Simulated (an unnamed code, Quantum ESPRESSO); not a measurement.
# ordered AlNi: electron–phonon coupling with Quantum ESPRESSO

Aim: mode couplings and λ of ordered AlNi by double-delta sums in Quantum ESPRESSO. The first relaxation steps of the session are not shown, so no cell shown is the starting entry, unless a step says so.

Program: the unnamed code and Quantum ESPRESSO 7.5. Level of theory: DFT PBEsol, scalar-relativistic, plane waves, PAW, in the first sound run; inputs show where later runs differ. Results are calculated unless marked as measured.

The structure was built from a prototype and need not be the compound's stable phase.

### 1. The cell after earlier relaxation steps

The structure is cubic, space group Pm-3m (No. 221). Conventional cell: a = 2.862 Å, b = 2.862 Å, c = 2.862 Å, α = 90.00°, β = 90.00°, γ = 90.00°. Al has 8 Ni at 2.48 Å nearest. Nearest to Ni lie 8 Al at 2.48 Å. Farther neighbours are not listed.

### 2. Relaxing tightly for phonons

Residual forces and stress shift phonon frequencies, so the cell is relaxed again, with tight thresholds and the mesh and smearing of this input. Earlier relaxation steps are not shown.

Contents of input.yaml:

```yaml
crystal:
  lattice:
    - [2.861626552, 0.0, 0.0]
    - [0.0, 2.861626552, 0.0]
    - [0.0, 0.0, 2.8615463737]
  atoms:
    - { symbol: Al, position: [0.0, 0.0, 0.0] }
    - { symbol: Ni, position: [0.5, 0.5, 0.5] }
kpoints:
  mp_grid: { grid: [10, 10, 10] }
hamiltonian:
  xc: pbesol
scf:
  occupations: { method: methfessel_paxton, width: 0.2 }
output:
  forces: true
  stress: true
  eigenvalues: true
relax:
  adjacent_minimum: "off"
  f_tol: 0.001
  max_steps: 60
  cell: { stress_tol: 0.01 }
```

The run is started by

```
$ dft run input.yaml --threads 4 --pin off --max-ram 8192MiB --backend cpu --events-out ev --progress --plain --runs-dir out
```

Numbers of over 12 decimals in the logs are rounded to 6 here.

Output:

```text
[the first part of the log is left out]
  E_xc         = -125.928062
  E_vxc        = -141.168863  (∫ρ·V_xc dr)
  E_paw        = -2052.797561  (= ΣΔE_a)
  E_vpaw       = -532.853417  (= ΣTr[D̂ρ^β])
  E_aug_tail   = 0.000387  (compensation charges beyond the density's cutoff)
  E_ewald      = -2595.144469
  E_core_change = 0.216428  (= ΣΔE_core)
  E_smearing   = 0.002059  (= −TS)
  E_closure    = -0.000000  (closes the sum)
  Σ components = -6330.868233   (vs F -6330.868233, Δ=0.00e0)
--- Forces (eV/Å), atoms counted from 1 ---
  atom   1  Al     0.00000000     0.00000000     0.00000000
  atom   2  Ni     0.00000000     0.00000000     0.00000000
  max |Σ_I F_I| component: 3.45e-30 eV/Å
--- Stress (GPa, compression-positive) ---
       -0.008238       0.000000      -0.000000
        0.000000      -0.008238       0.000000
       -0.000000       0.000000      -0.006717
  P = ⅓ Tr σ = -0.0077 GPa (-0.077 kbar)
--- Band table (eV; the first three rows and the last of 126) ---
  k-point 0: bands = ["-88.8374", "-49.3855", "-49.3855", "-49.3855", "2.8956", "10.8627", "10.8628", "12.6336", "12.6336", "12.6336", "19.7581", "19.7581", "19.7585", "22.3832", "22.3833"]
  k-point 1: bands = ["-88.8372", "-49.3879", "-49.3853", "-49.3853", "3.0824", "10.8456", "10.9072", "12.5522", "12.5522", "12.6424", "18.1400", "20.0035", "20.0035", "22.3895", "23.8072"]
  k-point 2: bands = ["-88.8368", "-49.3943", "-49.3848", "-49.3848", "3.6371", "10.6936", "11.0263", "12.3530", "12.3530", "12.6655", "15.9497", "20.6968", "20.6968", "22.4074", "25.3857"]
  k-point 125: bands = ["-88.8326", "-49.4062", "-49.4062", "-49.4062", "9.9962", "9.9962", "9.9962", "13.2110", "13.2110", "16.1320", "16.1320", "16.1321", "18.0872", "18.7745", "18.7746"]
--- Relaxed structure (2 steps of the walk, 2 accepted, 1 SCFs on fresh bases) ---
  F+E_penalty+E_count = -6330.86823254 eV   max|allowed force component| = 1.430e-30 eV/Å   (the final SCF, on the basis selected at the relaxed cell)
  cell:  # Å, volume = 23.4314 Å³
    - [2.861549, 0, 0]
    - [0, 2.861549, 0]
    - [0, 0, 2.861518]
  atoms:
    - { symbol: Al, position: [0, 0, 0] }
    - { symbol: Ni, position: [0.5, 0.5, 0.500000] }
```

It took 1.9 s on 4 threads of Arm Neoverse V2, shared host; peak memory 0.35 GiB; 6.4 s of CPU time.

Little changed from the start: no atom moved by 0.005 Å and no cell edge by 0.1 %.

Numbers from this step:

- pressure: -0.007731 GPa
- volume per atom: 11.72 Å³
- metallic on mesh: yes
- gap on the k-mesh: 0 eV

The largest force is now zero by symmetry and the largest stress component 0.0082 GPa.

### 3. Second program, ground state

ph.x needs a tightly converged ground state on the same k mesh; the cell is that of the step before.

This step: DFT PBEsol, scalar-relativistic, plane waves, GBRV ultrasoft pseudopotentials (Quantum ESPRESSO 7.5).

Contents of pw.in:

```
&CONTROL
  calculation = 'scf'
  prefix      = 'x'
  outdir      = './tmp'
  pseudo_dir  = './pseudo'
  tprnfor     = .true.
  tstress     = .true.
/
&SYSTEM
  ibrav       = 6
  celldm(1)   = 5.40754473
  celldm(3)   = 0.99998902
  nat         = 2
  ntyp        = 2
  ecutwfc     = 52.0
  ecutrho     = 416.0
  occupations = 'smearing'
  smearing    = 'mp'
  degauss     = 0.01469973
  nbnd        = 20
/
&ELECTRONS
  conv_thr    = 1.0d-11
  mixing_beta = 0.5
/
ATOMIC_SPECIES
 Al     26.9815  Al.upf
 Ni     58.6934  Ni.upf
ATOMIC_POSITIONS crystal
 Al     0.000000000   0.000000000   0.000000000
 Ni     0.500000000   0.500000000   0.500000000
K_POINTS automatic
 8 8 8 0 0 0
```

The run is started by

```
$ OMP_NUM_THREADS=1 mpirun -n 4 pw.x -nk 4 -in pw.in > pw.x.log
```

Output:

```text
Program PWSCF v.7.5

     This program is part of the open-source Quantum ESPRESSO suite
     for quantum simulation of materials; please cite
         "P. Giannozzi et al., J. Phys.:Condens. Matter 21 395502 (2009);
         "P. Giannozzi et al., J. Phys.:Condens. Matter 29 465901 (2017);
         "P. Giannozzi et al., J. Chem. Phys. 152 154105 (2020);
     in publications or presentations arising from this work. More details at

     G-vector sticks info
     --------------------
     sticks:   dense  smooth     PW     G-vecs:    dense   smooth      PW
     Sum         973     489    161                22743     8121    1503

     Using Slab Decomposition

     bravais-lattice index     =            6
     lattice parameter (alat)  =       5.4075  a.u.
     unit-cell volume          =     158.1232 (a.u.)^3
     number of atoms/cell      =            2
     number of atomic types    =            2
     number of electrons       =        21.00
     number of Kohn-Sham states=           20
     kinetic-energy cutoff     =      52.0000  Ry
     charge density cutoff     =     416.0000  Ry
     scf convergence threshold =      1.0E-11
     mixing beta               =       0.5000
     number of iterations used =            8  plain     mixing
     Exchange-correlation= SLA  PW   PSX  PSC
                           (   1   4  10   8   0   0   0)

     celldm(1)=   5.407545  celldm(2)=   0.000000  celldm(3)=   0.999989
     celldm(4)=   0.000000  celldm(5)=   0.000000  celldm(6)=   0.000000

     crystal axes: (cart. coord. in units of alat)
               a(1) = (   1.000000   0.000000   0.000000 )
               a(2) = (   0.000000   1.000000   0.000000 )
               a(3) = (   0.000000   0.000000   0.999989 )

     reciprocal axes: (cart. coord. in units 2 pi/alat)
               b(1) = (  1.000000  0.000000  0.000000 )
               b(2) = (  0.000000  1.000000  0.000000 )
               b(3) = (  0.000000  0.000000  1.000011 )

     PseudoPot. # 1 for Al read from file:
     ./pseudo/Al.upf
     Pseudo is Ultrasoft + core correction, Zval =  3.0
     Using radial grid of  893 points,  3 beta functions with:
                l(1) =   0
                l(2) =   1
                l(3) =   2
     Q(r) pseudized with  8 coefficients,  rinner =    0.900   0.900   0.900
                                                       0.900   0.900

     PseudoPot. # 2 for Ni read from file:
     ./pseudo/Ni.upf
     Pseudo is Ultrasoft + core correction, Zval = 18.0
     Using radial grid of  865 points,  6 beta functions with:
                l(1) =   0
                l(2) =   0
                l(3) =   1
                l(4) =   1
                l(5) =   2
                l(6) =   2
     Q(r) pseudized with 10 coefficients,  rinner =    0.980   0.980   0.980
                                                       0.980   0.980

     atomic species   valence    mass     pseudopotential
     Al                3.00    26.98150     Al( 1.00)
     Ni               18.00    58.69340     Ni( 1.00)

     16 Sym. Ops., with inversion, found

   Cartesian axes

     site n.     atom                  positions (alat units)
         1        Al     tau(   1) = (   0.0000000   0.0000000   0.0000000  )
         2        Ni     tau(   2) = (   0.5000000   0.5000000   0.4999945  )

     number of k points=    75  Methfessel-Paxton smearing, width (Ry)=  0.0147
                       cart. coord. in units 2pi/alat
        k(    1) = (   0.0000000   0.0000000   0.0000000), wk =   0.0039062
        k(    2) = (   0.0000000   0.0000000   0.1250014), wk =   0.0078125
        k(    3) = (   0.0000000   0.0000000   0.2500027), wk =   0.0078125
        k(    4) = (   0.0000000   0.0000000   0.3750041), wk =   0.0078125
        k(    5) = (   0.0000000   0.0000000  -0.5000055), wk =   0.0039062
        k(    6) = (   0.0000000   0.1250000   0.0000000), wk =   0.0156250
        k(    7) = (   0.0000000   0.1250000   0.1250014), wk =   0.0312500
        k(    8) = (   0.0000000   0.1250000   0.2500027), wk =   0.0312500
        k(    9) = (   0.0000000   0.1250000   0.3750041), wk =   0.0312500
        k(   10) = (   0.0000000   0.1250000  -0.5000055), wk =   0.0156250
        k(   11) = (   0.0000000   0.2500000   0.0000000), wk =   0.0156250
        k(   12) = (   0.0000000   0.2500000   0.1250014), wk =   0.0312500
        k(   13) = (   0.0000000   0.2500000   0.2500027), wk =   0.0312500
        k(   14) = (   0.0000000   0.2500000   0.3750041), wk =   0.0312500
        k(   15) = (   0.0000000   0.2500000  -0.5000055), wk =   0.0156250
        k(   16) = (   0.0000000   0.3750000   0.0000000), wk =   0.0156250
[...]
k(   68) = (   0.3750000  -0.5000000   0.2500027), wk =   0.0312500
        k(   69) = (   0.3750000  -0.5000000   0.3750041), wk =   0.0312500
        k(   70) = (   0.3750000  -0.5000000  -0.5000055), wk =   0.0156250
        k(   71) = (  -0.5000000  -0.5000000   0.0000000), wk =   0.0039062
        k(   72) = (  -0.5000000  -0.5000000   0.1250014), wk =   0.0078125
        k(   73) = (  -0.5000000  -0.5000000   0.2500027), wk =   0.0078125
        k(   74) = (  -0.5000000  -0.5000000   0.3750041), wk =   0.0078125
        k(   75) = (  -0.5000000  -0.5000000  -0.5000055), wk =   0.0039062

     Dense  grid:    22743 G-vectors     FFT dimensions: (  36,  36,  36)

     Smooth grid:     8121 G-vectors     FFT dimensions: (  25,  25,  25)

     Check: negative core charge=   -0.000005

     Initial potential from superposition of free atoms

     starting charge      18.9976, renormalised to      21.0000
     Starting wfcs are   17 randomized atomic wfcs +    3 random wfcs

     Self-consistent Calculation

     iteration #  1     ecut=    52.00 Ry     beta= 0.50
     Davidson diagonalization with overlap
     ethr =  1.00E-02,  avg # of iterations =  6.7

     total energy              =    -322.27499775 Ry
     estimated scf accuracy    <      54.31351100 Ry

     iteration #  2     ecut=    52.00 Ry     beta= 0.50
     Davidson diagonalization with overlap
     ethr =  1.00E-02,  avg # of iterations =  3.0

     total energy              =    -349.62656696 Ry
     estimated scf accuracy    <      40.74060864 Ry

     iteration #  3     ecut=    52.00 Ry     beta= 0.50
     Davidson diagonalization with overlap
     ethr =  1.00E-02,  avg # of iterations =  2.1

     total energy              =    -349.91425428 Ry
     estimated scf accuracy    <       8.09259386 Ry

     iteration #  4     ecut=    52.00 Ry     beta= 0.50
[...]
-89.0424 -49.6218 -49.5944 -49.5944   7.0137   7.0666  11.1872  11.7244
    11.7244  12.5509  13.3841  22.3603  24.1146  24.1146  25.0106  25.0106
    28.3099  29.3975  29.6646  35.2529

          k = 0.0000 0.1250 0.0000 (  1005 PWs)   bands (ev):

   -89.0437 -49.6002 -49.5962 -49.5962   2.9765  10.6668  10.7683  12.3362
    12.3362  12.4738  17.3896  19.9423  19.9426  22.2768  24.1015  28.8635
    32.6684  32.6687  34.7141  35.0922

          k = 0.0000 0.1250 0.1250 (   987 PWs)   bands (ev):

   -89.0435 -49.6000 -49.5998 -49.5959   3.2663  10.7157  10.7733  12.1908
    12.3247  12.3805  17.3726  18.0767  20.3162  23.1948  25.3747  29.6094
    30.2592  32.7933  32.8445  34.8786

          k = 0.0000 0.1250 0.2500 (   998 PWs)   bands (ev):

   -89.0429 -49.6088 -49.5991 -49.5952   4.1211  10.4144  10.9333  11.9107
    12.0804  12.3963  15.0790  18.6607  21.3493  23.4271  27.2425  27.5320
    29.8374  32.1782  32.7422  33.2325

          k = 0.0000 0.1250 0.3750 (   996 PWs)   bands (ev):

[...]
28.7338  30.7175  33.2876  33.7364

          k = 0.0000 0.1250-0.5000 (  1002 PWs)   bands (ev):

[...]
29.5217  30.0051  32.1542  33.9879

          k = 0.0000 0.2500 0.0000 (   992 PWs)   bands (ev):

[...]
29.6450  31.9579  32.0137  33.6707

          k = 0.0000 0.2500 0.1250 (   998 PWs)   bands (ev):

[...]
29.8373  32.1779  32.7421  33.2327

          k = 0.0000 0.2500 0.2500 (   995 PWs)   bands (ev):

[...]
30.2364  30.7942  32.1388  32.9356

          k = 0.0000 0.2500 0.3750 (  1006 PWs)   bands (ev):

[...]
30.2500  31.3489  32.4671  34.4156

          k = 0.0000 0.2500-0.5000 (   992 PWs)   bands (ev):

[...]
29.4844  31.8463  32.8514  35.7802

          k = 0.0000 0.3750 0.0000 (  1000 PWs)   bands (ev):

[...]
27.1144  30.2712  31.0273  36.2940

          k = 0.0000 0.3750 0.1250 (   996 PWs)   bands (ev):

[...]
k = 0.0000 0.3750 0.2500 (  1006 PWs)   bands (ev):

[...]
k = 0.0000 0.3750 0.3750 (  1005 PWs)   bands (ev):

[...]
k = 0.0000 0.3750-0.5000 (  1008 PWs)   bands (ev):

[...]
k = 0.0000-0.5000 0.0000 (  1020 PWs)   bands (ev):

[...]
k = 0.0000-0.5000 0.1250 (  1004 PWs)   bands (ev):

[...]
k = 0.0000-0.5000 0.2500 (   992 PWs)   bands (ev):

[...]
k = 0.0000-0.5000 0.3750 (  1008 PWs)   bands (ev):

[...]
k = 0.0000-0.5000-0.5000 (  1024 PWs)   bands (ev):

[...]
k = 0.1250 0.1250-0.5000 (   998 PWs)   bands (ev):

[...]
k = 0.1250 0.2500-0.5000 (   998 PWs)   bands (ev):

[...]
k = 0.1250 0.3750-0.5000 (  1000 PWs)   bands (ev):

[...]
k = 0.1250-0.5000 0.0000 (  1004 PWs)   bands (ev):

[...]
k = 0.1250-0.5000 0.1250 (   998 PWs)   bands (ev):

[...]
k = 0.1250-0.5000 0.2500 (   998 PWs)   bands (ev):

[...]
k = 0.1250-0.5000 0.3750 (  1000 PWs)   bands (ev):

[...]
k = 0.1250-0.5000-0.5000 (  1004 PWs)   bands (ev):

[...]
k = 0.2500 0.2500-0.5000 (  1010 PWs)   bands (ev):

[...]
k = 0.2500 0.3750 0.0000 (  1006 PWs)   bands (ev):

[...]
k = 0.2500 0.3750 0.1250 (  1005 PWs)   bands (ev):

[...]
k = 0.2500 0.3750 0.2500 (  1000 PWs)   bands (ev):

[...]
k = 0.2500 0.3750 0.3750 (   996 PWs)   bands (ev):

[...]
k = 0.2500 0.3750-0.5000 (  1002 PWs)   bands (ev):

[...]
k = 0.2500-0.5000 0.0000 (   992 PWs)   bands (ev):

[...]
k = 0.2500-0.5000 0.1250 (   998 PWs)   bands (ev):

[...]
k = 0.2500-0.5000 0.2500 (  1010 PWs)   bands (ev):

[...]
k = 0.2500-0.5000 0.3750 (  1002 PWs)   bands (ev):

[...]
k = 0.2500-0.5000-0.5000 (  1004 PWs)   bands (ev):

[...]
k = 0.3750 0.3750 0.0000 (  1005 PWs)   bands (ev):

[...]
k = 0.3750 0.3750 0.1250 (   998 PWs)   bands (ev):

[...]
k = 0.3750 0.3750 0.2500 (   996 PWs)   bands (ev):

[...]
k = 0.3750 0.3750 0.3750 (  1006 PWs)   bands (ev):

[...]
k = 0.3750 0.3750-0.5000 (   998 PWs)   bands (ev):

[...]
k = 0.3750-0.5000 0.0000 (  1008 PWs)   bands (ev):

[...]
k = 0.3750-0.5000 0.1250 (  1000 PWs)   bands (ev):

[...]
k = 0.3750-0.5000 0.2500 (  1002 PWs)   bands (ev):

[...]
27.2023  34.8468  37.8878  38.3318

          k = 0.3750-0.5000 0.3750 (   998 PWs)   bands (ev):

[...]
24.3704  38.3232  39.7472  42.2942

          k = 0.3750-0.5000-0.5000 (  1016 PWs)   bands (ev):

[...]
22.9670  39.4821  41.3002  42.9753

          k =-0.5000-0.5000 0.0000 (  1024 PWs)   bands (ev):

[...]
29.4038  29.4038  30.0389  31.4043

          k =-0.5000-0.5000 0.1250 (  1004 PWs)   bands (ev):

   -89.0405 -49.6190 -49.6190 -49.5961   8.7603  10.6590  10.6590  10.8414
    12.5289  12.5289  13.0121  15.5646  16.6717  24.4730  25.6715  25.6715
    29.1345  32.2424  33.5282  33.5282

          k =-0.5000-0.5000 0.2500 (  1004 PWs)   bands (ev):

   -89.0400 -49.6181 -49.6181 -49.6047   9.1536  10.1975  10.1975  11.6148
    13.0230  13.6636  13.6636  15.6716  16.8598  21.8969  22.5284  22.5284
    25.7330  35.8299  38.1856  38.1856

          k =-0.5000-0.5000 0.3750 (  1016 PWs)   bands (ev):

   -89.0394 -49.6173 -49.6173 -49.6134   9.6016   9.9065   9.9065  12.5674
    13.0339  15.0340  15.0340  15.8619  17.2663  19.7707  19.9608  19.9608
    22.9670  39.4824  41.2999  42.9758

          k =-0.5000-0.5000-0.5000 (   968 PWs)   bands (ev):

   -89.0392 -49.6169 -49.6169 -49.6169   9.8082   9.8082   9.8082  13.0386
    13.0386  16.0156  16.0156  16.0157  17.8195  18.5802  18.5803  18.5803
    21.7936  41.5653  41.5657  45.5553

     the Fermi energy is    13.9525 ev

!    total energy              =    -349.84805935 Ry
     estimated scf accuracy    <          2.4E-13 Ry
     smearing contrib. (-TS)   =      -0.00017985 Ry
     internal energy E=F+TS    =    -349.84787950 Ry

     The total energy is F=E-TS. E is the sum of the following terms:
     one-electron contribution =    -261.10052554 Ry
     hartree contribution      =     141.63214780 Ry
     xc contribution           =     -39.63990145 Ry
     ewald contribution        =    -190.73960031 Ry

     convergence has been achieved in  25 iterations

     Forces acting on atoms (cartesian axes, Ry/au):

     atom    1 type  1   force =     0.00000000    0.00000000    0.00000000
     atom    2 type  2   force =     0.00000000    0.00000000    0.00000000

     Total force =     0.000000     Total SCF correction =     0.000000

     Computing stress (Cartesian axis) and pressure

          total   stress  (Ry/bohr**3)                   (kbar)     P=        2.74
   0.00001861   0.00000000   0.00000000            2.74        0.00        0.00
   0.00000000   0.00001861   0.00000000            0.00        2.74        0.00
   0.00000000   0.00000000   0.00001864            0.00        0.00        2.74

     Writing all to output data dir ./tmp/x.save/ :
     XML data file, charge density, pseudopotentials, collected wavefunctions

   JOB DONE.
```

Numbers from this step:

```
pressure : 0.274 GPa
```

With these potentials, mesh and smearing the cell is at 0.27 GPa.

[end of part 1 of 6]

[Logs are printed without paths, hosts, clocks, repeated set-up lines and the standing remarks that a program may print on its own settings, such as how far it seeks lower states.]

[Hosts, paths, dates, database ids (printed as entryN), source tags and the programs' standing remarks are cut or masked in the printed files.]
